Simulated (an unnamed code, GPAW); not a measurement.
# 1T-MgBr2 under alpha-Ga2Se3 ferroelectric layer, AB in an electric field, part 3 of 3

Wanted: the out-of-plane polarisability of 1T-MgBr2 under alpha-Ga2Se3 ferroelectric layer, AB.

GPAW 26.7.0 and the unnamed code; unnamed-code plane waves; layer without images along its normal, relaxation of atoms and in-plane cell, with D3(BJ) dispersion (the session's first sound run).

So far. Step 8 (Field on): The dipole is now 0.00495 e Å, against -0.082 in the run without a field. Step 9 (In a field): The dipole is now 0.0923 e Å, against -0.082 in the run without a field.

**10. In a field**

Level of this step: GPAW, PAW setups; slab in vacuum (GPAW).

File run.py:

```python
import json
import numpy as np
from ase import Atoms
from gpaw import GPAW, PW
from gpaw.external import ConstantElectricField

slab = Atoms(
    ['Br', 'Mg', 'Br', 'Se', 'Ga', 'Se', 'Ga', 'Se'],
    positions=[
        [1.89850, 1.09610, 7.00000],
        [-0.00000, 0.00000, 8.52526],
        [-0.00000, 2.19220, 10.04859],
        [-0.00000, 2.19220, 13.88239],
        [1.89850, 1.09610, 15.03237],
        [1.89850, 1.09610, 17.37422],
        [0.00000, 0.00000, 18.96327],
        [-0.00000, 2.19220, 20.21518]],
    cell=[[3.797, -0.0, -0.0], [-1.8985, 3.2883, -0.0], [-0.0, -0.0, 27.2152]],
    pbc=[True, True, False])

slab.calc = GPAW(mode=PW(400), xc='PBE', kpts={'size': (9, 9, 1), 'gamma': True},
                 occupations={'name': 'fermi-dirac', 'width': 0.05}, nbands='140%',
                 convergence={'density': 1e-05}, maxiter=200,
                 poissonsolver={'dipolelayer': 'xy'},
                 external=ConstantElectricField(0.3, [0, 0, 1]),
                 symmetry={'tolerance': 1e-3}, txt='slab.txt')
result = {}
energy = slab.get_potential_energy()
fermi = slab.calc.get_fermi_level()
v = slab.calc.get_electrostatic_potential().mean((0, 1)) - fermi
n = slab.calc.get_pseudo_density().mean((0, 1))
L = slab.cell[2, 2]
z = np.arange(len(v)) * L / len(v)
low, high = slab.positions[:, 2].min(), slab.positions[:, 2].max()
below, above = np.interp([low - 4.8, high + 4.8], z, v)
slopes = [np.interp(x, z, np.gradient(v, z)) for x in (low - 4.8, high + 4.8)]
eps = np.array([[slab.calc.get_eigenvalues(k, s) for k in range(len(slab.calc.get_ibz_k_points()))]
                for s in range(slab.calc.get_number_of_spins())]) - fermi
top, bottom = eps[eps < 0].max(), eps[eps > 0].min()
dipole = slab.get_dipole_moment()[2]
print(f'energy {energy:.4f} eV, Fermi level {fermi:.4f} eV, dipole {dipole:.5f} e A')
print(f'potential 4.8 A off the faces, from the Fermi level: lower {below:.4f} eV, upper {above:.4f} eV')
print(f'slope of the potential there: lower {slopes[0]:.5f}, upper {slopes[1]:.5f} eV/A')
print(f'nearest levels on the mesh: {top:.4f} and {bottom:.4f} eV')
print('magnetic moment', round(slab.get_magnetic_moment(), 3))
result.update(energy=energy, fermi=fermi, dipole=dipole, below=below, above=above, slopes=slopes, edges=[top, bottom],
              z=z.tolist(), v=v.tolist(), n=n.tolist(), positions=slab.positions.tolist(),
              forces=slab.get_forces(apply_constraint=False).tolist(), moments=slab.get_magnetic_moments().tolist())
json.dump(result, open('result.json', 'w'))
```

Command:

```console
> OMP_NUM_THREADS=1 OPENBLAS_NUM_THREADS=1 python run.py
```

Output:

```text
energy -28.1316 eV, Fermi level 1.0673 eV, dipole 0.17964 e A
potential 4.8 A off the faces, from the Fermi level: lower 5.8246 eV, upper 3.2212 eV
slope of the potential there: lower -0.00002, upper -0.00000 eV/A
nearest levels on the mesh: -0.5376 and 0.4247 eV
magnetic moment 0.0
```

The dipole is now 0.180 e Å, against -0.082 in the run without a field.

**11. The series**

The members are put on one axis.

This step: induced dipole against applied field (GPAW 26.7.0).

The dipole along the normal by field:

| field (V/Å) | dipole along the normal (e·Å) |
| --- | --- |
| -0.200 | -0.257 |
| -0.100 | -0.170 |
| -0.050 | -0.126 |
| 0.000 | -0.0824 |
| 0.050 | -0.0387 |
| 0.100 | 0.00495 |
| 0.200 | 0.0923 |
| 0.300 | 0.180 |

**12. A changed run**

One more run, with changed settings.

This step: GPAW, PAW setups; slab in vacuum (GPAW 26.7.0).

run.py: that of step 10 with these lines changed.

```diff
@@ -4,3 +4,2 @@
 from gpaw import GPAW, PW
-from gpaw.external import ConstantElectricField
 
@@ -20,7 +19,6 @@
 
-slab.calc = GPAW(mode=PW(400), xc='PBE', kpts={'size': (9, 9, 1), 'gamma': True},
+slab.calc = GPAW(mode=PW(400), xc='PBE', kpts={'size': (1, 1, 1), 'gamma': True},
                  occupations={'name': 'fermi-dirac', 'width': 0.05}, nbands='140%',
-                 convergence={'density': 1e-05}, maxiter=200,
+                 convergence={'density': 1e-05}, maxiter=100,
                  poissonsolver={'dipolelayer': 'xy'},
-                 external=ConstantElectricField(0.3, [0, 0, 1]),
                  symmetry={'tolerance': 1e-3}, txt='slab.txt')
```

Output:

```text
energy 0.2552 eV, Fermi level 0.8662 eV, dipole -0.02534 e A
potential 4.8 A off the faces, from the Fermi level: lower 4.7853 eV, upper 5.1513 eV
slope of the potential there: lower -0.00008, upper 0.00022 eV/A
nearest levels on the mesh: -0.5530 and 0.5182 eV
magnetic moment 0.0
```

The run finished. A setting was moved off its sound value on purpose, so it serves as a test and not as the result.

The fault put into the input: one k-point (kpts = [1, 1]).

The two runs compared:

| quantity | this run | sound run | difference |
| --- | --- | --- | --- |
| dipole along the normal (e·Å) | -0.025344 | -0.082407 | 0.0571 |
| upper work function (eV) | 5.1513 | 5.4689 | -0.318 |
| lower work function (eV) | 4.7853 | 4.2758 | 0.509 |
| upper ionisation energy (eV) | 5.7043 | 6.0515 | -0.347 |

One result that differs is the dipole along the normal, -0.0253 e·Å against -0.0824 e·Å.

**13. What came out**

- work function, upper and lower face (Fermi level placed in the gap by the smearing): 5.469 and 4.276 eV
- ionisation energy from the upper face (highest filled level on the mesh): 6.05 eV
- electron affinity from the upper face (lowest empty Kohn-Sham level on the mesh): 4.99 eV
- dipole along the normal: -0.0824 e Å
- induced dipole per field: 0.873 e Å per V/Å
- out-of-plane polarisability per area, α/(ε0 A): 12.7 Å

**Reading.** The field induces 0.873 e Å per V/Å, a polarisable thickness α/(ε0 A) of 12.7 Å beside 13.2 Å between the outermost nuclei. A perfect conductor would give the distance between its two image planes; a dielectric of thickness t gives t(1 - 1/ε). The two faces differ by 1.2 eV, the step that the slab's dipole makes (e p/(ε0 A) gives 1.2 eV), so the dipole layer is needed. The levels nearest the Fermi level on the mesh lie 1.06 eV apart, so the slab is gapped there: the smearing puts the Fermi level inside the gap, and from either face the ionisation energy is the work function plus 0.58 eV. Both are Kohn-Sham levels on the mesh, and semilocal gaps are too small, so the affinity tends to come out too large and the ionisation energy too small. The induced dipole is linear in the field over this range. The layers' spacing was relaxed with a D3(BJ) dispersion term, which the later single points do not need. The two layers were forced onto one 1×1 cell, so each is strained from its own lattice constant, in some pairs by much; the numbers describe this forced stack. The layer's cell and atoms come from the relaxation; spin-orbit coupling and temperature are left out.

[Logs are printed without paths, hosts, clocks, repeated set-up lines and the standing remarks that a program may print on its own settings, such as how far it seeks lower states.]

[Hosts, paths, dates, database ids (printed as entryN), source tags and the programs' standing remarks are cut or masked in the printed files.]
